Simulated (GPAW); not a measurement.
# 1T-VO2 monolayer: dipole along the normal against field, fitted and tested on a withheld row

System: 1T-VO2 monolayer, 2 O and 1 V in the cell. Cell as run: a = 2.854, b = 2.854, c = 20.047 Å, angles 90.0, 90.0, 120.0°, 3 atoms. From the study “Screening of a field by 1T-VO2 monolayer”.

Method: GPAW, PAW setups; layer in a repeated cell with vacuum, relaxation of atoms and in-plane cell; induced dipole against applied field (GPAW 26.7.0). Settings shared by all rows: cutoff 500 eV. One magnetic start was tried; another order may lie lower. The layer's cell and atoms come from the relaxation; spin-orbit coupling and temperature are left out.

Computed values, one withheld:

| field (V/Å) | dipole along the normal (e·Å) |
| --- | --- |
| -0.2 | -0.02438 |
| -0.1 | -0.01219 |
| -0.05 | -0.00609 |
| 0 | -0.00020 |
| 0.05 | 0.00610 |
| 0.1 | 0.01220 |
| 0.2 | 0.02439 |
| 0.3 | ? |

Fit the rows given and predict the dipole along the normal at field = 0.3 V/Å.

**Law.** In a weak field the induced dipole is proportional to the field, so the points should lie on a straight line whose intercept is the permanent dipole. In symbols, p = c0 + c1 F, with dipole along the normal in e·Å.

**Fit.** Least squares on 7 rows: the means are -3.9651e-18 for F and -2.4286e-5 for the value; the sums about the means are Sxx = 0.105 and Sxy = 0.0128025. So c1 = Sxy/Sxx = 0.121929 and c0 = -2.4286e-5 − c1 × (-3.9651e-18) = -2.4286e-5.

| field (V/Å) | computed | fit | computed − fit |
| --- | --- | --- | --- |
| -0.2 | -0.02438 | -0.024410 | 0.000030 |
| -0.1 | -0.01219 | -0.012217 | 0.000027 |
| -0.05 | -0.00609 | -0.006121 | 0.000031 |
| 0 | -0.00020 | -0.000024 | -0.000176 |
| 0.05 | 0.00610 | 0.006072 | 0.000028 |
| 0.1 | 0.01220 | 0.012169 | 0.000031 |
| 0.2 | 0.02439 | 0.024362 | 0.000028 |

The slope, 0.122 e Å²/V, is the response of the cell; times 14.40 eV Å it is a polarisability volume α of 1.76 Å³. Over the cell's area of 7.052 Å², 4πα/A = 3.13 Å, which in a slab model is d (1 − 1/ε).

**Prediction.** At field = 0.3 V/Å the law predicts 0.036554 e·Å. The computed value is 0.03658 e·Å, 0.000026 above the prediction (0.1 % of it). The row lies beyond the fitted rows, so this is an extrapolation. The miss is smaller than the rms residual of the fit, 0.000072.

Wall times in the study that this comes from, which may hold more runs than are used here (GPAW, whole script, PBE, spin-polarised, VO2, 3 atoms, k-mesh 12×12, cutoff 500 eV): 8 runs, 37 s to 2.3 min each, on 1 thread of Intel Xeon Platinum 8581C at 2.10GHz (Emerald Rapids), shared host.

[Hosts, paths, dates, database ids (printed as entryN), source tags and the programs' standing remarks are cut or masked in the printed files.]
